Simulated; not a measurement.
# AsP (honeycomb bilayer): the gap up the ladder of methods

Aim: the gap of AsP (honeycomb bilayer) at several levels of theory on one structure, with the time that each takes.

Calculated with an electronic-structure code; density functionals, hybrids and G0W0, plane waves, PAW.

**1. Starting point**

The cell holds 4 atoms: 2 P and 2 As. Its edges and angles: a = 3.429 Å, b = 3.429 Å, c = 34.600 Å, α = 90.0°, β = 90.0°, γ = 120.0°. Regions: layer 1 (PAs-hc), 2 atoms (1 P and 1 As); layer 2 (PAs-hc), 2 atoms (1 P and 1 As). Vacuum lies along c.

The structure was relaxed with PBE-D3(BJ). At the settings of the band run the largest force is still 0.11 eV/Å. The runs that relaxed it are not among those shown. The Coulomb interaction is cut off across the vacuum.

The logs state that the PAW files were generated under PBE.

**2. PBE on the 6×6×1 mesh**

Levels along a band path and on the mesh show where this functional puts the band edges.

This step: DFT, PBE, plane waves, PAW; PAW set soft_1.

Contents of input.yaml:

```yaml
crystal:
  lattice:
    - [3.4291732804, 0.0, 0.0]
    - [-1.7145866402, 2.9697511748, 0.0]
    - [0.0, 0.0, 34.6]
  atoms:
    - { symbol: P, position: [0.3333333333, 0.6666666667, 0.4559943005] }
    - { symbol: As, position: [0.6666666667, 0.3333333333, 0.4177698964] }
    - { symbol: P, position: [0.3333333333, 0.6666666667, 0.5822301036] }
    - { symbol: As, position: [0.6666666667, 0.3333333333, 0.5440144437] }
  periodic: [true, true, false]
kpoints:
  mp_grid: { grid: [6, 6, 1] }
  band_path:
    path:
      - [0, 0, 0]
      - [0.5, 0, 0]
      - [0.3333333333333, 0.3333333333333, 0]
      - [0, 0, 0]
    npoints: 10
hamiltonian:
  xc: pbe
  pseudopotentials: { kind: paw, paw: { folder: soft_1 } }
scf:
  occupations: { method: fermi_dirac, width: 0.02 }
  n_extra_bands: 5
output:
  eigenvalues: true
  forces: true
  stress: true
  write_density: true
  write_potential: true
  elf: true
  volumetric_format: npy
```

Launch:

```bash
> dft run input.yaml --threads 4 --pin off --max-ram 17510MiB --backend cpu --events-out ev --progress --plain --runs-dir out
```

Numbers of over 12 decimals in the logs are rounded to 6 here.

The log of the run:

```text
scf.n_extra_bands = 5 over 20 filled bands (N_el = 40.0): the run solves 25 bands
Engine: dft, aarch64-unknown-linux-gnu
Pseudopotentials: kind: paw
Pseudopotential: P, paw, valence charge 5, recommended cutoff 420 eV (normal), soft_1/P.paw
Pseudopotential: As, paw, valence charge 15, recommended cutoff 420 eV (normal), soft_1/As.paw
Functional definition: PBE
  parameter kappa = 0.804
  parameter beta = 0.066725
  exchange = pbe_x(kappa = kappa, mu = beta*pi^2/3)
  correlation = pbe_c(beta = beta)
Crystal: 4 atoms, lattice volume = 352.359 Å³
Basis set: ecut = 420 eV, 6859 PW (Γ), exchange–correlation on 48×48×480 points (8 copies of the dense FFT grid, shifted against one another)
Bands: 25, of which v1, the nominal top of the filled ones, is band 20 counted from 1 (19 counted from 0)
Symmetry: 6 space group operations
Space group: P3m1 (ITA 156), of the structure as read, at distance tolerance 7.1e-5 Å
k-points: 7 of 36 (time reversal used)
Non-local potential: P, projectors of the file, l = 0: 2, l = 1: 2, l = 2: 1
Non-local potential: As, projectors of the file, l = 0: 2, l = 1: 2, l = 2: 3, l = 3: 1
PAW form: soft (Blöchl's): semilocal exchange-correlation on the pseudo side does not see the compensation charge
PAW one-centre angular grid: P, 110 points (default); XC on 64 Gauss nodes
PAW one-centre angular grid: As, 590 points (default); XC on 64 Gauss nodes
Initial density: superposition of atomic densities (neutral atoms: chi_scale 0, normalization atom)
Initial wavefunctions: pseudopotential atomic-orbital guess
Functional: x = pbe(κ = 0.804, μ = 0.219515), c = pbe(β = 0.066725)
SCF iter   1: F=—  HF=-11223.527150 eV  |F-HF|=—  |Δ(HF+E_count)|=         —  Δρ=1.66e-2  dr2=1.27e0  ethr=3.10e-3  ⟨swp⟩=15.4  Hψ=1361  notcnv=0
preconditioner: auto → Resta (q_TF=auto, 1.898 Å⁻¹)  ε∞=2.0  [insulator: Δε(μ)=0.972 eV  Ē_g=8.905 eV  σ=0.020 eV  W_gap=1.00  n_scr=20 (ndim 8)  ℏωp=8.8 eV  f_vac=0.714  D(μ)=0.00/eV (n_scr^D=0)  ε∞_Penn≈2.0  vacuum switching on, ρ_ref=5.8e-3 e/Å³]
SCF iter   2: F=—  HF=-11223.514035 eV  |F-HF|=—  |Δ(HF+E_count)|=   1.31e-2  Δρ=9.76e-3  dr2=1.92e0  ethr=3.10e-3  ⟨swp⟩=3.7  Hψ=316  notcnv=0  defer=6
SCF iter   3: F=—  HF=-11223.402994 eV  |F-HF|=—  |Δ(HF+E_count)|=   1.11e-1  Δρ=7.18e-3  dr2=6.39e-1  ethr=3.10e-3  ⟨swp⟩=3.7  Hψ=328  notcnv=0  defer=4
SCF iter   4: F=—  HF=-11223.345056 eV  |F-HF|=—  |Δ(HF+E_count)|=   5.79e-2  Δρ=3.45e-3  dr2=1.45e-1  ethr=1.60e-3  ⟨swp⟩=2.3  Hψ=308  notcnv=0  defer=5
SCF iter   5: F=—  HF=-11223.331277 eV  |F-HF|=—  |Δ(HF+E_count)|=   1.38e-2  Δρ=9.82e-4  dr2=1.55e-2  ethr=3.62e-4  ⟨swp⟩=3.3  Hψ=259  notcnv=0  defer=5
SCF iter   6: F=—  HF=-11223.330225 eV  |F-HF|=—  |Δ(HF+E_count)|=   1.05e-3  Δρ=2.75e-4  dr2=2.52e-4  ethr=3.88e-5  ⟨swp⟩=3.9  Hψ=270  notcnv=0  defer=5
SCF iter   7: F=—  HF=-11223.330565 eV  |F-HF|=—  |Δ(HF+E_count)|=   3.40e-4  Δρ=1.13e-4  dr2=4.13e-5  ethr=6.31e-7  ⟨swp⟩=3.4  Hψ=401  notcnv=0  defer=5
SCF iter   8: F=—  HF=-11223.330573 eV  |F-HF|=—  |Δ(HF+E_count)|=   7.53e-6  Δρ=2.49e-5  dr2=2.85e-6  ethr=1.03e-7  ⟨swp⟩=3.4  Hψ=327  notcnv=0  defer=4
SCF iter   9: F=—  HF=-11223.330571 eV  |F-HF|=—  |Δ(HF+E_count)|=   1.85e-6  Δρ=7.44e-6  dr2=2.05e-7  ethr=7.12e-9  ⟨swp⟩=3.0  Hψ=311  notcnv=0  defer=4
SCF iter  10: F=-11223.330571 eV  HF=-11223.330571 eV  |F-HF|=4.47e-8  |Δ(HF+E_count)|=   3.73e-8  Δρ=2.70e-6  dr2=2.44e-8  ethr=2.50e-10  ⟨swp⟩=21.4  Hψ=1764  notcnv=0
SCF 1 converged in 10 iterations: F = -11223.330571 eV  dr2 = 2.44e-8
[...]
NSCF: frozen V_eff on 31 k-points
WARN: The input density's exchange-correlation potential varies sharply where the density is thin. Do not read a vacuum level from v_tot or v_xc, or from such a field of the output density. On a cell that repeats whose density bears no net charge and no dipole along the vacuum's axis use v_es (v_loc + v_h of the components); under efield.dipole_correction with no amplitude use v_es + v_field, which holds any external [...]
SCF converged after 10 iterations
Free energy (F): -11223.330571 eV
Harris-Foulkes:  -11223.330571 eV  (|F-HF|=4.47e-8)
Internal energy: -11223.330571 eV  (E = F + TS)
E sigma→0 (E₀):  -11223.330571 eV
Fermi energy:    -4.736278 eV
--- Per-component energies (eV) ---
  E_band       = -1035.102915
  E_kinetic    = 327.781866
  E_local      = -90007.088329  (includes V_loc(G=0)·N_el)
  E_nonlocal   = -719.861005
  E_hartree    = 44935.507179
  E_xc         = -284.348174
  E_vxc        = -266.399880  (∫ρ·V_xc dr)
  E_paw        = -5143.492714  (= ΣΔE_a)
  E_vpaw       = -240.550894  (= ΣTr[D̂ρ^β])
  E_aug_tail   = -0.000012  (compensation charges beyond the density's cutoff)
  E_ewald      = 39668.170618
  E_smearing   = -0.000000  (= −TS)
  E_closure    = -0.000000  (closes the sum)
  Σ components = -11223.330571   (vs F -11223.330571, Δ=0.00e0)
--- Forces (eV/Å), atoms counted from 1 ---
  atom   1  P      0.00000000    -0.00000000    -0.09196241
  atom   2  As    -0.00000000     0.00000000    -0.06617340
  atom   3  P      0.00000000    -0.00000000     0.05161684
  atom   4  As     0.00000000     0.00000000     0.10654147
  max |Σ_I F_I| component: 2.25e-5 eV/Å
--- 2D stress c σ (N/m, compression-positive) ---
        2.023956      -0.000000       0.000000
       -0.000000       2.023956       0.000000
        0.000000       0.000000       0.000000
  P = ½ c Tr σ = 2.0240 N/m
--- Band table (eV; the first three rows and the last of 7) ---
  k-point 0: bands = [... 16 lower, -5.9509, -5.5577, -5.5577, -5.2030, -3.0744, -2.4644, -2.1796, -2.1796, ... 1 higher]
  k-point 1: bands = [... 16 lower, -6.7026, -6.6820, -6.2858, -5.1498, -3.3344, -2.8364, -1.4580 (-1.4580°), -1.1370, ... 1 higher]
  k-point 2: bands = [... 16 lower, -7.6301, -7.2318, -6.5651, -6.1755, -4.3216, -3.4180, -2.0141, -1.1522, ... 1 higher]
  k-point 6: bands = [... 16 lower, -8.1702, -8.1481, -7.3106, -7.2154, -4.2907, -3.1720, -1.4735, -1.3136, ... 1 higher]
  ° read free of the cell's end (the report's vacuum.weakly_bound_levels)
```

Wall time 4.7 s (4 threads of Arm Neoverse V1, shared host); peak memory 0.6 GiB; 18 s of CPU time.

Numbers from this step:

* filled bands: 20
* gap: 0.7659 eV
* valence top at: k = (0.067, 0.067, 0.000)
* conduction bottom at: k = (0.350, 0.000, 0.000)
* least direct gap: 1.542 eV
* cell height: 34.6 Å
* thickness between outer atoms: 5.690 Å
* ionisation potential (top face): 5.532 eV
* electron affinity (top face): 4.766 eV

Over mesh and path the gap is 0.766 eV, from k = (0.067, 0.067, 0.000) to k = (0.350, 0.000, 0.000). The least direct gap found is 1.542 eV, at k = (0.250, 0.000, 0.000). On the 6×6×1 mesh alone the same run gives 0.828 eV, so that mesh misses an edge of PBE: 0.828 − 0.766 = +0.062 eV. The program's warnings for this run: xc potential rough in thin density.

**3. PBE+SOC on the 6×6×1 mesh**

This run has two-component orbitals with spin-orbit coupling.

This step: DFT, PBE with spin-orbit coupling, plane waves, PAW; PAW set soft_1.

Contents of input.yaml:

```yaml
crystal:
  lattice:
    - [3.4291732804, 0.0, 0.0]
    - [-1.7145866402, 2.9697511748, 0.0]
    - [0.0, 0.0, 34.6]
  atoms:
    - { symbol: P, position: [0.3333333333, 0.6666666667, 0.4559943005] }
    - { symbol: As, position: [0.6666666667, 0.3333333333, 0.4177698964] }
    - { symbol: P, position: [0.3333333333, 0.6666666667, 0.5822301036] }
    - { symbol: As, position: [0.6666666667, 0.3333333333, 0.5440144437] }
  periodic: [true, true, false]
kpoints:
  mp_grid: { grid: [6, 6, 1] }
  band_path:
    path:
      - [0.0, 0.0, 0.0]
      - [0.5, 0.0, 0.0]
      - [0.3333333333, 0.3333333333, 0.0]
      - [0.0666666667, 0.0666666667, 0.0]
      - [0.35, 0.0, 0.0]
      - [0.25, 0.0, 0.0]
    npoints: 1
hamiltonian:
  xc: pbe
  pseudopotentials: { kind: paw_fr, paw: { folder: soft_1 } }
scf:
  occupations: { method: fermi_dirac, width: 0.02 }
  n_extra_bands: 10
magnetization:
  noncollinear: true
  spin_orbit: true
output:
  eigenvalues: true
  forces: true
  stress: true
```

The log of the run:

```text
[...]
non-collinear run that drives no moment, with spin-orbit: no starting moment large enough to seed its density (crystal.atoms[].spin), no starting occupations that ask for one, no magnetisation constraint and no magnetic field, so the semilocal B_xc is pinned to zero
Crystal: 4 atoms, lattice volume = 352.359 Å³
Basis set: ecut = 420 eV, 6859 PW (Γ), exchange–correlation on 48×48×480 points (8 copies of the dense FFT grid, shifted against one another)
Bands: 50, of which v1, the nominal top of the filled ones, is band 40 counted from 1 (39 counted from 0)
Symmetry: 6 space group operations + 6 with time reversal
[...]
k-points: 7 of 36 (time reversal used)
Projection manifold: j_resolved (fully-relativistic pseudo-atomic orbitals)
[...]
atom   1  P      0.00000000    -0.00000000    -0.09168431
  atom   2  As    -0.00000000     0.00000000    -0.06629438
  atom   3  P      0.00000000    -0.00000000     0.05181452
  atom   4  As     0.00000000     0.00000000     0.10618313
  max |Σ_I F_I| component: 1.90e-5 eV/Å
--- 2D stress c σ (N/m, compression-positive) ---
        2.028622      -0.000000       0.000000
       -0.000000       2.028622       0.000000
        0.000000       0.000000       0.000000
  P = ½ c Tr σ = 2.0286 N/m
--- Band table (eV; the first three rows and the last of 7) ---
  k-point 0: bands = [... 36 lower, -5.4886, -5.4886, -5.1898, -5.1898, -3.0768, -3.0768, -2.4740, -2.4740, ... 6 higher]
  k-point 1: bands = [... 36 lower, -6.2881, -6.2865, -5.1624, -5.1338, -3.3455, -3.3237, -2.8546, -2.8224, ... 6 higher]
  k-point 2: bands = [... 36 lower, -6.5866, -6.5377, -6.1948, -6.1529, -4.3391, -4.3019, -3.4406, -3.3964, ... 6 higher]
  k-point 6: bands = [... 36 lower, -7.3411, -7.3035, -7.2236, -7.1862, -4.3157, -4.2640, -3.2034, -3.1413, ... 6 higher]
  ° read free of the cell's end (the report's vacuum.weakly_bound_levels)
[key lines of the parts left out:]
SCF converged after 10 iterations
Magnetization: |M| = 0.0000 μB,  M = (+0.0000, +0.0000, +0.0000) μB
Free energy (F): -11223.589895 eV
Fermi energy:    -4.736482 eV
```

The job ended after 17 s (4 threads; peak memory 1.6 GiB; 67 s of CPU time).

This step gave:

| Quantity | Value |
| --- | --- |
| gap | 0.7398 eV |
| valence top at | k = (0.067, 0.067, 0.000) |
| conduction bottom at | k = (0.350, 0.000, 0.000) |
| least direct gap | 1.506 eV |
| cell height | 34.6 Å |
| thickness between outer atoms | 5.690 Å |
| ionisation potential (top face) | 5.523 eV |
| electron affinity (top face) | 4.783 eV |

Over mesh and listed points the gap is 0.740 eV, from k = (0.067, 0.067, 0.000) to k = (0.350, 0.000, 0.000). The least direct gap found is 1.506 eV, at k = (0.250, 0.000, 0.000). On the 6×6×1 mesh alone the same run gives 0.795 eV, so that mesh misses an edge of PBE+SOC: 0.795 − 0.740 = +0.055 eV. PBE+SOC against PBE: 0.740 − 0.766 = −0.026 eV, with the same mesh, set of files (read in its fully relativistic form for the spin-orbit run) and cutoff, and both edges at the same k points. The spin-orbit run sees mesh and listed points alone, so its gap is an upper bound: the coupling can move an edge off these points, the more so as this crystal has no centre of inversion, and the change over the zone, its sign included where it is small, is not known.

**4. HSE06 on the 6×6×1 mesh**

HSE06 mixes in a quarter of exact exchange at short range.

This step: DFT, HSE06, plane waves, PAW; PAW set soft_1.

input.yaml, the sections that differ from step 3:

```yaml
hamiltonian:
  xc: hse06
  pseudopotentials: { kind: paw, paw: { folder: soft_1 } }
scf:
  occupations: { method: fixed }
  n_extra_bands: 5
output:
  eigenvalues: true
  write_density: true
  write_potential: true
  elf: true
  volumetric_format: npy
# crystal, kpoints: as in step 3
# magnetization: removed
```

The log of the run:

```text
[...]
davidson cushion auto → on  (no smearing: the cushion is to keep the highest requested band from converging to the state above it; pin scf.eigensolver.cushion to override)
Crystal: 4 atoms, lattice volume = 352.359 Å³
Basis set: ecut = 420 eV, 6859 PW (Γ)
Bands: 25, of which v1, the nominal top of the filled ones, is band 20 counted from 1 (19 counted from 0)
Symmetry: 6 space group operations
[...]
k-points: 7 of 36 (time reversal used)
[...]
k-point 0: bands = [... 16 lower, -6.4336, -6.0181, -6.0181, -5.6100, -2.6623, -2.0418, -1.7920, -1.7920, ... 1 higher]
  k-point 1: bands = [... 16 lower, -7.2983, -7.2256, -6.8066, -5.5811, -3.0464, -2.5238, -0.9960, -0.7439, ... 1 higher]
  k-point 2: bands = [... 16 lower, -8.2771, -7.8554, -7.1247, -6.6956, -4.1356, -3.1863, -1.6814, -0.7843, ... 1 higher]
  k-point 6: bands = [... 16 lower, -8.9036, -8.8826, -7.9407, -7.8928, -4.1406, -2.9126, -1.0959, -0.8915, ... 1 higher]
  the weakly bound empty levels are not read free of the cell's end (exact_exchange)
[key lines of the parts left out:]
Free energy (F): -11226.449408 eV
Fermi energy:    -5.581057 eV
```

The job ended after 1.8 min (4 threads; peak memory 4.6 GiB).

Numbers from this step:

- gap: 1.369 eV
- valence top at: k = (0.067, 0.067, 0.000)
- conduction bottom at: k = (0.350, 0.000, 0.000)
- least direct gap: 2.219 eV
- ionisation potential (top face): 5.959 eV
- electron affinity (top face): 4.590 eV
- exact-exchange fraction: 0.25

Over mesh and listed points the gap is 1.369 eV, from k = (0.067, 0.067, 0.000) to k = (0.350, 0.000, 0.000). The least direct gap found is 2.219 eV, at k = (0.250, 0.000, 0.000). On the 6×6×1 mesh alone the same run gives 1.440 eV, so that mesh misses an edge of HSE06: 1.440 − 1.369 = +0.071 eV. HSE06 against PBE: 1.369 − 0.766 = +0.603 eV, with the same mesh, files and cutoff, and both edges at the same k points. The program's warnings for this run: metallic iterate; xc potential rough in thin density.

(Part 1 of 2 ends here.)

[Paths, hosts, dates, memory and timing lines, banners, echoed tables and standing remarks are left out of the program output.]

[Logs are printed without paths, hosts, clocks, repeated set-up lines and the standing remarks that a program may print on its own settings, such as how far it seeks lower states.]

[Runs of the session that timed out or met a known fault of the program may be left out.]

[Cells called generated may have been cut or substituted from an entry of the Crystallography Open Database or the Materials Project.]

[Hosts, paths, dates, database ids (printed as entryN), source tags and the programs' standing remarks are cut or masked in the printed files.]
